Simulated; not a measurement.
## Charge state −2 of N_i (4-fold void) in AlN (F-43m)

How does the lattice of AlN (F-43m) respond to N_i (4-fold void) at charge −2, and which states lie at the filling edge? The model is a cell of 54 host atoms with 1 N put in.

Calculated with an electronic-structure code; plane-wave PAW DFT, r2SCAN, HSE06 and PBE0; relaxation and single points of a defect supercell at fixed charge in a uniform background.

## (1) The structure

The cell holds 55 atoms: 27 Al and 28 N. Cell: a = 9.269 Å, b = 9.269 Å, c = 9.269 Å, α = 60.0°, β = 60.0°, γ = 60.0°. It derives from AlN (space group F-43m). Nearest the centre at fractional (0.250, 0.917, 0.250): N55 at 0.00 Å, Al21 at 1.89 Å, Al19 at 1.89 Å, Al3 at 1.89 Å, Al33 at 1.89 Å, N20 at 2.18 Å, N4 at 2.18 Å, N2 at 2.18 Å. The cell carries charge −2.

Structure file:

```xyz
55
Lattice="0.0000 6.5542 6.5542 6.5542 0.0000 6.5542 6.5542 6.5542 0.0000" Properties=species:S:1:pos:R:3 pbc="T T T"
Al    0.0000    0.0000    0.0000
N     1.0924    1.0924    1.0924
Al    2.1847    2.1847    0.0000
N     3.2771    3.2771    1.0924
Al    4.3695    4.3695    0.0000
N     5.4618    5.4618    1.0924
Al    2.1847    0.0000    2.1847
N     3.2771    1.0924    3.2771
Al    4.3695    2.1847    2.1847
N     5.4618    3.2771    3.2771
Al    6.5542    4.3695    2.1847
N     7.6466    5.4618    3.2771
Al    4.3695    0.0000    4.3695
N     5.4618    1.0924    5.4618
Al    6.5542    2.1847    4.3695
N     7.6466    3.2771    5.4618
Al    8.7389    4.3695    4.3695
N     9.8313    5.4618    5.4618
Al    0.0000    2.1847    2.1847
N     1.0924    3.2771    3.2771
Al    2.1847    4.3695    2.1847
N     3.2771    5.4618    3.2771
Al    4.3695    6.5542    2.1847
N     5.4618    7.6466    3.2771
Al    2.1847    2.1847    4.3695
N     3.2771    3.2771    5.4618
Al    4.3695    4.3695    4.3695
N     5.4618    5.4618    5.4618
Al    6.5542    6.5542    4.3695
N     7.6466    7.6466    5.4618
Al    4.3695    2.1847    6.5542
N     5.4618    3.2771    7.6466
Al    6.5542    4.3695    6.5542
N     7.6466    5.4618    7.6466
Al    8.7389    6.5542    6.5542
N     9.8313    7.6466    7.6466
Al    0.0000    4.3695    4.3695
N     1.0924    5.4618    5.4618
Al    2.1847    6.5542    4.3695
N     3.2771    7.6466    5.4618
Al    4.3695    8.7389    4.3695
N     5.4618    9.8313    5.4618
Al    2.1847    4.3695    6.5542
N     3.2771    5.4618    7.6466
Al    4.3695    6.5542    6.5542
N     5.4618    7.6466    7.6466
Al    6.5542    8.7389    6.5542
N     7.6466    9.8313    7.6466
Al    4.3695    4.3695    8.7389
N     5.4618    5.4618    9.8313
Al    6.5542    6.5542    8.7389
N     7.6466    7.6466    9.8313
Al    8.7389    8.7389    8.7389
N     9.8313    9.8313    9.8313
N     7.6466    3.2771    7.6466
```

Screening for the image-charge correction: ε∞ = 4.64, ε0 = 8.51, computed on the host (DFPT, PBEsol, on the r2SCAN cell), and a cell off the functional's own equilibrium shifts the ionic part.

The cell's shortest repeat is 9.3 Å.

The total moment is held at 1 μB.

## (2) Relaxing the atoms, r2SCAN

Random displacements of about 0.05 Å break the site symmetry at the start, so that the relaxation can reach a distorted minimum if there is one. Forces are taken at one point at (¼, ¼, ¼). The cell holds 2 electrons more than the neutral one, with a uniform background that keeps it neutral on the whole. The electron count is odd, so at least one spin is unpaired; this run locks the moment at 1 μB.

Contents of qm2_M1.relax/input.yaml:

```yaml
crystal:
  lattice:
    - [0.0, 2.18472995, 2.18472995]
    - [2.18472995, 0.0, 2.18472995]
    - [2.18472995, 2.18472995, 0.0]
  atoms:
    - { symbol: Al, position: [0.0, 0.0, 0.0] }
    - { symbol: "N", position: [0.25, 0.25, 0.25] }
  supercell: [3, 3, 3]
  defects: [{ interstitial: { symbol: "N", position: [0.25, 0.916667, 0.25] } }]
total_charge: -2
basis:
  ecutwfc: 500
  xc_grid: 2
hamiltonian:
  xc: r2scan
  pseudopotentials: { kind: paw, paw: { folder: soft_1 } }
kpoints:
  mp_grid: { grid: [1, 1, 1], shift: [0.25, 0.25, 0.25] }
magnetization:
  spin_polarized: true
  initial_magnetization: 1
  spin_locking: { lock_magnetization: hard }
scf:
  occupations: { method: fixed }
  max_iter: 60
output:
  forces: true
  charged_corrections:
    epsilon: 4.64
    static_epsilon: 8.51
    defect_position: [0.25, 0.916667, 0.25]
relax:
  f_tol: 0.02
  max_steps: 60
  random_displacement: { amplitude: 0.05, seed: 5403 }
checkpoint:
  write: "../qm2_M1.relax.run"
  compress: false
  write_wavefunctions: true
  write_every: 100000
```

The run is started by

```
dft run input.yaml --threads 8 --pin off --max-ram 18841MiB --backend cpu --events-out ev --progress --plain --runs-dir out
```

Numbers of over 12 decimals in the logs are rounded to 6 here.

The log of the run:

```text
[... repeated set-up lines and file paths are left out, and long positions are rounded to six places ...]
Warning: This run holds its total moment fixed (magnetization.spin_locking.lock_magnetization: hard) and mixes its density by anderson or broyden (scf.mixing.algorithm, typed or taken by auto). [...]
Engine: dft, aarch64-unknown-linux-gnu
Pseudopotentials: kind: paw
Pseudopotential: Al, paw, valence charge 3, recommended cutoff 500 eV (meta_gga), soft_1/Al.paw
Pseudopotential: N, paw, valence charge 5, recommended cutoff 500 eV (meta_gga), soft_1/N.paw
Functional definition: r2SCAN
  parameter k0 = 0.174
  parameter k1 = 0.065
  parameter a1 = 4.9479
  exchange = r2scan_x(k0 = k0, k1 = k1, a1 = a1)
  correlation = r2scan_c
Crystal: 55 atoms, lattice volume = 563.102 Å³
Basis set: ecut = 500 eV, 14331 PW (Γ), exchange–correlation on 144×144×144 points (8 copies of the dense FFT grid, shifted against one another)
Bands: 167, of which v1, the nominal top of the filled ones, is band 112 counted from 1 (111 counted from 0)
Symmetry: 1 space group operations
k-points: 1
Non-local potential: Al, projectors of the file, l = 0: 2, l = 1: 2, l = 2: 1
Non-local potential: N, projectors of the file, l = 0: 2, l = 1: 2, l = 2: 1
PAW form: soft (Blöchl's): semilocal exchange-correlation on the pseudo side does not see the compensation charge
PAW frozen core: Al, regenerated for the run's functional (the file was generated under x = pbe(κ = 0.804, μ = 0.219515), c = pbe(β = 0.066725))
PAW frozen core: N, regenerated for the run's functional (the file was generated under x = pbe(κ = 0.804, μ = 0.219515), c = pbe(β = 0.066725))
PAW one-centre angular grid: Al, 302 points (default); XC on 160 Gauss nodes
PAW one-centre angular grid: N, 302 points (default); XC on 160 Gauss nodes
Initial density: superposition of atomic densities (chi_scale 0.1, normalization cell, long waves kept (reshape's long-wave potential 0.16 eV rms))
Starting moments: Σ|m| = 1 μB on 55 of 55 sites
Initial wavefunctions: pseudopotential atomic-orbital guess
Functional: x = r2scan, c = r2scan; τ floored in thin density (d = 2e-4 eV/Å³)
SCF iter   1: F=—  HF=-25444.105922 eV  |F-HF|=—  |Δ(HF+E_count)|=         —  Δρ=6.61e-2 (↑6.61e-2 ↓6.47e-2)  dr2=1.20e2  dr2_τ=3.71e0  dr2_m=3.84e-1  M=1.000 μB ∫|m|=1.012 μB  β_m=1.20  ethr=3.10e-3  ⟨swp⟩=5.0  Hψ=1092  notcnv=0  defer=102
preconditioner: auto → Resta (q_TF=auto, 2.338 Å⁻¹)  ε∞=3.4  [insulator: Δε(μ)=0.091 eV  Ē_g=15.196 eV  n_scr=112 (ndim 8)  ℏωp=23.4 eV  f_vac=0.000  ε∞_Penn≈3.4]
spin=Collinear: Resta preconditioning applied to the charge; magnetization (m = ρ↑ − ρ↓) channel mixes plain (no charge-response kernel on spin).
SCF iter   2: F=—  HF=-25422.601123 eV  |F-HF|=—  |Δ(HF+E_count)|=    2.15e1  Δρ=3.46e-2 (↑3.43e-2 ↓3.46e-2)  dr2=3.29e1  dr2_τ=2.63e-1  dr2_m=7.69e-3  M=1.000 μB ∫|m|=1.126 μB  β_m=1.20  ethr=3.10e-3  ⟨swp⟩=3.0  Hψ=587  notcnv=0  defer=106  κ⁻¹=1.0e0(r=1)
SCF iter   3: F=—  HF=-25419.490770 eV  |F-HF|=—  |Δ(HF+E_count)|=    3.11e0  Δρ=1.78e-2 (↑1.78e-2 ↓1.77e-2)  dr2=4.53e0  dr2_τ=4.70e-2  dr2_m=5.47e-3  M=1.000 μB ∫|m|=1.188 μB  β_m=1.20  ethr=3.10e-3  ⟨swp⟩=3.0  Hψ=583  notcnv=0  defer=104  κ⁻¹=6.3e-2(r=2)
SCF iter   4: F=—  HF=-25419.912927 eV  |F-HF|=—  |Δ(HF+E_count)|=   4.22e-1  Δρ=1.19e-2 (↑1.18e-2 ↓1.19e-2)  dr2=1.72e0  dr2_τ=2.66e-2  dr2_m=7.42e-4  M=1.000 μB ∫|m|=1.194 μB  β_m=1.20  ethr=2.03e-3  ⟨swp⟩=2.5  Hψ=325  notcnv=0  defer=106  κ⁻¹=1.8e-2(r=3)
SCF iter   5: F=—  HF=-25420.048299 eV  |F-HF|=—  |Δ(HF+E_count)|=   1.35e-1  Δρ=5.51e-3 (↑5.51e-3 ↓5.46e-3)  dr2=3.44e-1  dr2_τ=6.32e-3  dr2_m=3.24e-4  M=1.000 μB ∫|m|=1.196 μB  β_m=1.20  ethr=7.72e-4  ⟨swp⟩=2.0  Hψ=355  notcnv=0  defer=106  κ⁻¹=3.7e-3(r=4)
SCF iter   6: F=—  HF=-25420.091674 eV  |F-HF|=—  |Δ(HF+E_count)|=   4.34e-2  Δρ=1.07e-3 (↑9.54e-4 ↓1.07e-3)  dr2=1.28e-2  dr2_τ=2.11e-4  dr2_m=9.82e-5  M=1.000 μB ∫|m|=1.199 μB  β_m=1.20  ethr=1.54e-4  ⟨swp⟩=3.0  Hψ=406  notcnv=0  defer=106  κ⁻¹=2.2e-4(r=5)
SCF iter   7: F=—  HF=-25420.095261 eV  |F-HF|=—  |Δ(HF+E_count)|=   3.59e-3  Δρ=8.16e-4 (↑7.06e-4 ↓8.16e-4)  dr2=6.20e-3  dr2_τ=8.86e-5  dr2_m=5.81e-5  M=1.000 μB ∫|m|=1.199 μB  β_m=1.20  ethr=5.73e-6  ⟨swp⟩=2.0  Hψ=405  notcnv=0  defer=107  κ⁻¹=1.7e-5(r=6)
SCF iter   8: F=—  HF=-25420.097424 eV  |F-HF|=—  |Δ(HF+E_count)|=   2.16e-3  Δρ=3.60e-4 (↑2.42e-4 ↓3.60e-4)  dr2=1.12e-3  dr2_τ=6.12e-6  dr2_m=2.84e-5  M=1.000 μB ∫|m|=1.200 μB  β_m=1.20  ethr=2.78e-6  ⟨swp⟩=2.0  Hψ=561  notcnv=0  defer=107  κ⁻¹=1.6e-6(r=7)
SCF iter   9: F=—  HF=-25420.097811 eV  |F-HF|=—  |Δ(HF+E_count)|=   3.87e-4  Δρ=2.73e-4 (↑1.73e-4 ↓2.73e-4)  dr2=5.94e-4  dr2_τ=2.67e-6  dr2_m=1.74e-5  M=1.000 μB ∫|m|=1.199 μB  β_m=1.20  ethr=5.03e-7  ⟨swp⟩=2.5  Hψ=458  notcnv=0  defer=107  κ⁻¹=9.0e-7(r=8)
SCF iter  10: F=—  HF=-25420.097961 eV  |F-HF|=—  |Δ(HF+E_count)|=   1.50e-4  Δρ=1.94e-4 (↑1.25e-4 ↓1.94e-4)  dr2=2.96e-4  dr2_τ=1.59e-6  dr2_m=8.72e-6  M=1.000 μB ∫|m|=1.199 μB  β_m=1.20  ethr=2.66e-7  ⟨swp⟩=2.5  Hψ=457  notcnv=0  defer=107  κ⁻¹=1.2e-6(r=8)
SCF iter  11: F=—  HF=-25420.098096 eV  |F-HF|=—  |Δ(HF+E_count)|=   1.35e-4  Δρ=9.39e-5 (↑6.66e-5 ↓9.39e-5)  dr2=8.98e-5  dr2_τ=3.98e-7  dr2_m=1.73e-6  M=1.000 μB ∫|m|=1.199 μB  β_m=1.20  ethr=1.33e-7  ⟨swp⟩=3.0  Hψ=460  notcnv=0  defer=107  κ⁻¹=4.1e-6(r=8)
SCF iter  12: F=—  HF=-25420.098132 eV  |F-HF|=—  |Δ(HF+E_count)|=   3.60e-5  Δρ=5.16e-5 (↑4.06e-5 ↓5.16e-5)  dr2=3.12e-5  dr2_τ=2.23e-7  dr2_m=3.93e-7  M=1.000 μB ∫|m|=1.200 μB  β_m=1.20  ethr=4.03e-8  ⟨swp⟩=3.0  Hψ=460  notcnv=0  defer=107  κ⁻¹=8.4e-6(r=8)
SCF iter  13: F=-25420.098139 eV  HF=-25420.098139 eV  |F-HF|=7.68e-9  |Δ(HF+E_count)|=   7.61e-6  Δρ=1.86e-5 (↑1.66e-5 ↓1.86e-5)  dr2=3.31e-6  dr2_τ=7.08e-8  dr2_m=7.01e-8  M=1.000 μB ∫|m|=1.200 μB  ethr=4.48e-9  ⟨swp⟩=2.0  Hψ=960  notcnv=0
SCF 1 converged in 13 iterations: F = -25420.098139 eV  dr2 = 3.31e-6
  greatest PAW one-centre occupation: 0.861 electrons in one spin orbital (limit 2), on the N atom at site 54 (counted from 0), in its partial waves of l = 0
relax step   1: F+E_penalty+E_count = -25420.09813920 eV  Δ(F+E_penalty+E_count) = +0.000e0 eV  max|allowed force component| = 5.604e0 eV/Å  Δτ_max = 0.0000 Å  (13 SCF iters, dr2 threshold 1.00e-5 eV, accepted)
[... the SCF cycles and remarks between the steps are left out from here to the last step ...]
relax step   2: F+E_penalty+E_count = -25423.83553441 eV  Δ(F+E_penalty+E_count) = -3.737e0 eV  max|allowed force component| = 3.408e0 eV/Å  Δτ_max = 0.1423 Å  (8 SCF iters, dr2 threshold 1.00e-4 eV, accepted)
[...]
relax step   6: F+E_penalty+E_count = -25425.26147229 eV  Δ(F+E_penalty+E_count) = -5.757e-4 eV  max|allowed force component| = 7.637e-2 eV/Å  Δτ_max = 0.0154 Å  (8 SCF iters, dr2 threshold 4.77e-7 eV, accepted)
relax step   7: F+E_penalty+E_count = -25425.03922292 eV  Δ(F+E_penalty+E_count) = +2.222e-1 eV  max|allowed force component| = 7.073e-1 eV/Å  Δτ_max = 0.0715 Å  (9 SCF iters, dr2 threshold 8.02e-7 eV, rejected (line search))
relax step   8: F+E_penalty+E_count = -25425.26362087 eV  Δ(F+E_penalty+E_count) = -2.149e-3 eV  max|allowed force component| = 3.009e-2 eV/Å  Δτ_max = 0.0063 Å  (10 SCF iters, accepted)
SCF iter   1: F=—  HF=-25425.263929 eV  |F-HF|=—  |Δ(HF+E_count)|=         —  Δρ=6.30e-5 (↑5.73e-5 ↓6.30e-5)  dr2=7.20e-5  dr2_τ=4.31e-5  dr2_m=3.53e-6  M=1.000 μB ∫|m|=1.157 μB  β_m=1.20  ethr=1.72e-7  ⟨swp⟩=4.0  Hψ=663  notcnv=0  defer=107
SCF iter   2: F=—  HF=-25425.263697 eV  |F-HF|=—  |Δ(HF+E_count)|=   2.32e-4  Δρ=3.86e-5 (↑3.74e-5 ↓3.86e-5)  dr2=3.37e-5  dr2_τ=1.31e-7  dr2_m=4.94e-8  M=1.000 μB ∫|m|=1.157 μB  β_m=1.20  ethr=3.23e-8  ⟨swp⟩=2.0  Hψ=570  notcnv=0  defer=102  κ⁻¹=1.0e0(r=1)
SCF iter   3: F=—  HF=-25425.263691 eV  |F-HF|=—  |Δ(HF+E_count)|=   5.85e-6  Δρ=2.03e-5 (↑2.03e-5 ↓2.02e-5)  dr2=9.11e-6  dr2_τ=4.40e-8  dr2_m=1.03e-8  M=1.000 μB ∫|m|=1.157 μB  β_m=1.20  ethr=1.51e-8  ⟨swp⟩=3.0  Hψ=413  notcnv=0  defer=102  κ⁻¹=1.4e-1(r=2)
SCF iter   4: F=—  HF=-25425.263690 eV  |F-HF|=—  |Δ(HF+E_count)|=   1.34e-6  Δρ=7.77e-6 (↑7.77e-6 ↓7.26e-6)  dr2=1.22e-6  dr2_τ=9.49e-9  dr2_m=5.32e-9  M=1.000 μB ∫|m|=1.157 μB  β_m=1.20  ethr=4.09e-9  ⟨swp⟩=2.0  Hψ=399  notcnv=0  defer=102  κ⁻¹=7.7e-3(r=3)
SCF iter   5: F=—  HF=-25425.263690 eV  |F-HF|=—  |Δ(HF+E_count)|=   8.88e-9  Δρ=3.24e-6 (↑3.18e-6 ↓3.24e-6)  dr2=2.06e-7  dr2_τ=1.46e-9  dr2_m=2.72e-9  M=1.000 μB ∫|m|=1.157 μB  β_m=1.20  ethr=5.46e-10  ⟨swp⟩=2.0  Hψ=401  notcnv=0  defer=102  κ⁻¹=1.4e-3(r=4)
SCF iter   6: F=-25425.263690 eV  HF=-25425.263690 eV  |F-HF|=1.93e-9  |Δ(HF+E_count)|=   2.29e-8  Δρ=1.85e-6 (↑1.85e-6 ↓1.85e-6)  dr2=6.64e-8  dr2_τ=5.07e-10  dr2_m=5.94e-10  M=1.000 μB ∫|m|=1.157 μB  ethr=4.48e-11  ⟨swp⟩=3.0  Hψ=759  notcnv=0
SCF 9 converged in 6 iterations: F = -25425.263690 eV  dr2 = 6.64e-8
relax step   9: F+E_penalty+E_count = -25425.26368961 eV  Δ(F+E_penalty+E_count) = -6.875e-5 eV  max|allowed force component| = 9.955e-3 eV/Å  Δτ_max = 0.0011 Å  (6 SCF iters, accepted)
NSCF: frozen V_eff on 1 k-points
the band table was solved once a step of the walk had ended and its energy, with any forces and stress, was formed, with the checks that follow a solve (1965 applications of the Hamiltonian). They found nothing against the state; [...]
iter 1 solved again at ethr=2.98e-11 eV; its pass at ethr=3.10e-3 eV (dr2=6.64e-8 eV) is discarded
SCF iter   1: F=—  HF=-25425.263690 eV  |F-HF|=—  |Δ(HF+E_count)|=         —  Δρ=1.85e-6 (↑1.85e-6 ↓1.85e-6)  dr2=6.63e-8  dr2_τ=5.07e-10  dr2_m=5.95e-10  M=1.000 μB ∫|m|=1.157 μB  β_m=1.20  ethr=2.98e-11  ⟨swp⟩=1.0  Hψ=934  notcnv=0
SCF iter   2: F=-25425.263690 eV  HF=-25425.263690 eV  |F-HF|=8.08e-10  |Δ(HF+E_count)|=   5.05e-9  Δρ=1.34e-6 (↑1.34e-6 ↓1.32e-6)  dr2=3.61e-8  dr2_τ=2.21e-10  dr2_m=2.42e-11  M=1.000 μB ∫|m|=1.157 μB  ethr=2.98e-11  ⟨swp⟩=2.0  Hψ=565  notcnv=0
SCF 10 converged in 2 iterations: F = -25425.263690 eV  dr2 = 3.61e-8
NSCF: frozen V_eff on 1 k-points
the band table was solved once a step of the walk had ended and its energy, with any forces and stress, was formed, with the checks that follow a solve (1283 applications of the Hamiltonian). They found nothing against the state; [...]
SCF converged after 2 iterations
Stability not checked: this state was not tested for a lower state beside it, because the mixer in use, unlike msr1, does not test its closes by its own steps (another_mixer; see scf.mixing.algorithm and scf.lower_state_search)
Magnetization: 1.0000 μB (112.0000 up, 111.0000 down)
Absolute magnetization: 1.1602 μB (∫|ρ↑−ρ↓|, with the PAW one-centre terms)
Spin contamination: 0.0057 ħ² per cell (⟨S²⟩ above its minimum at these occupations)
Per-site moments (μB) at R_I (Å): [(6.712264344007844e-5, 0.742486), (-0.00133849, 0.739801), (0.00234379, 0.744747), [... 52 left out ...]
Free energy (F): -25425.263690 eV
Harris-Foulkes:  -25425.263690 eV  (|F-HF|=8.08e-10)
Internal energy: -25425.263690 eV  (E = F + TS)
E sigma→0 (E₀):  -25425.263690 eV
Fermi energy:    8.661839 (↑ 8.609278, ↓ 8.661839) eV
--- Per-component energies (eV) ---
  E_band       = 367.357440
  E_kinetic    = 4449.706748
  E_local      = -5916.889381  (includes V_loc(G=0)·N_el)
  E_nonlocal   = 1219.894451
  E_hartree    = 2215.776481
  E_xc         = -2684.117802
  E_vxc        = -3301.079544  (∫ρ·V_xc dr)
  E_paw        = -16470.281294  (= ΣΔE_a)
  E_vpaw       = -691.985983  (= ΣTr[D̂ρ^β])
  E_aug_tail   = -0.000059  (compensation charges beyond the density's cutoff)
  E_vtau       = 176.158257  (kinetic-family band-sum trace: ∫τ·v_τ [+ j·A + Jᵃ·Aᵃ] dr)
  E_ewald      = -8236.902102
  E_core_change = -2.450733  (= ΣΔE_core)
  E_smearing   = -0.000000  (= −TS)
  E_closure    = 0.000000  (closes the sum)
  E_deformation_potential = -34.785136  (in the stress; not in F)
  Σ components = -25425.263690   (vs F -25425.263690, Δ=0.00e0)
--- Forces (eV/Å), atoms counted from 1 ---
  atom   1  Al     0.00028208    -0.00317127    -0.00066924
  atom   2  N      0.00270663     0.00137285     0.00013085
  atom   3  Al     0.00430265     0.00400989     0.00275972
  atom   4  N     -0.01003674     0.00145967     0.00071600
  [... 14 atoms left out ...]
  atom  19  Al     0.00309423    -0.00317315     0.00251136
  atom  20  N     -0.00010304     0.00046508    -0.00244071
  atom  21  Al     0.00525223    -0.00212433    -0.00454677
  [... 10 atoms left out ...]
  atom  32  N     -0.00820903     0.00089848    -0.00041590
  atom  33  Al     0.00257181     0.00495119    -0.00159845
  atom  34  N      0.00307355    -0.00387110    -0.00078852
  [... 20 atoms left out ...]
  atom  55  N      0.00705600     0.00427958    -0.00086138
  max |Σ_I F_I| component: 7.91e-3 eV/Å
--- Charged-cell corrections in eV (Makov–Payne, q = -2.000 e, ε = 8.510) ---
  F (periodic)     = -25425.263690  (uncorrected; the corrections below are reported, never added to it)
  E_corr1          = +1.183667  (monopole, q²α_M/2εL)
  F Makov-Payne    = -25424.080023  (F + E_corr1; no measured alignment; for a localised charge, not one spread in a band: unchecked)
  no potential alignment in this run, which stands beside a crystal: run the host's input off dft write-host-input, and read the two finished runs by dft place-levels (neither reads a slab, a wire or a sheet, whose cell leaves a vacuum)
--- Band table (eV) ---
  k-point 0 ↑: bands = ["-9.0094", "-8.3156", "-7.9891", "-7.7552", [... 159 left out ...] "18.6998", "18.9028", "18.9234", "19.1832"]
  k-point 0 ↓: bands = ["-8.9307", "-8.1764", "-7.8075", "-7.7361", [... 159 left out ...] "18.7098", "18.9083", "18.9278", "19.2008"]
--- Relaxed structure (9 steps of the walk, 8 accepted, 0 SCFs on fresh bases) ---
  F+E_penalty+E_count = -25425.26368961 eV   max|allowed force component| = 9.955e-3 eV/Å
  atoms:
    - { symbol: Al, position: [-0.004868, 0.003349, -0.004195] }
    - { symbol: N, position: [0.065404, 0.102510, 0.063233] }
    - { symbol: Al, position: [0.011553, 0.007908, 0.321963] }
    - { symbol: N, position: [0.064918, 0.102330, 0.433477] }
    [... 14 atoms left out ...]
    - { symbol: Al, position: [0.323870, -0.009635, 0.010251] }
    - { symbol: N, position: [0.422980, 0.089498, 0.075306] }
    - { symbol: Al, position: [0.323908, -0.009617, 0.338742] }
    [... 10 atoms left out ...]
    - { symbol: N, position: [0.435953, 0.731964, 0.063288] }
    - { symbol: Al, position: [0.341370, 0.678124, 0.321952] }
    - { symbol: N, position: [0.435795, 0.731466, 0.433424] }
    [... 20 atoms left out ...]
    - { symbol: N, position: [0.249762, 0.916341, 0.249118] }
```

It took 88 s on 8 threads of Arm Neoverse V1, shared host; peak memory 1.9 GiB; 11 min of CPU time.

The steps of the relaxation:

| step | energy less that of the first step (eV) | largest force component (eV/Å) |
| --- | --- | --- |
| 1 | 0.0000 | 5.6038 |
| 2 | -3.7374 | 3.4076 |
| 3 | -4.8148 | 2.1446 |
| 4 | -5.1486 | 0.2356 |
| 5 | -5.1628 | 0.0874 |
| 6 | -5.1633 | 0.0764 |
| 7 | -4.9411 | 0.7073 |
| 8 | -5.1655 | 0.0301 |
| 9 | -5.1656 | 0.0100 |

Relaxation step 7 was tried and not accepted.

The atoms that moved most (Å, from the sites as typed, ahead of the random displacement, the mean shift of all atoms taken out):

```
atom      dx      dy      dz  length
  N4   0.244  -0.002   0.000   0.244
 N34  -0.002   0.244   0.000   0.244
  N2   0.004  -0.241   0.004   0.241
 N32  -0.240   0.004   0.004   0.240
Al21  -0.018  -0.018  -0.129   0.131
Al19   0.014   0.014  -0.129   0.131
Al33   0.010  -0.013   0.124   0.125
 Al3  -0.013   0.010   0.124   0.125
```

The largest force component ends at 0.0100 eV/Å, within the tolerance of 0.02 eV/Å. The energy fell by 5.17 eV, counted from the randomly displaced start.

Neighbours of N55 at the end:

```
atom  distance (Å)
Al21         1.802
 Al3         1.805
Al33         1.806
Al19         1.810
 N16         2.255
 N20         2.270
 N32         2.426
  N2         2.427
 N34         2.427
  N4         2.427
```

(Continued in part 2 of 3.)

[Logs are printed without paths, hosts, clocks, repeated set-up lines and the standing remarks that a program may print on its own settings, such as how far it seeks lower states.]

[Hosts, paths, dates, database ids (printed as entryN), source tags and the programs' standing remarks are cut or masked in the printed files.]

[A defect's name tells the site on which it was built; relaxed atoms can leave that site.]

[For some hosts the program warned that the k-mesh of the response run may be too coarse for force constants and the static dielectric constant; such warnings are not shown here.]
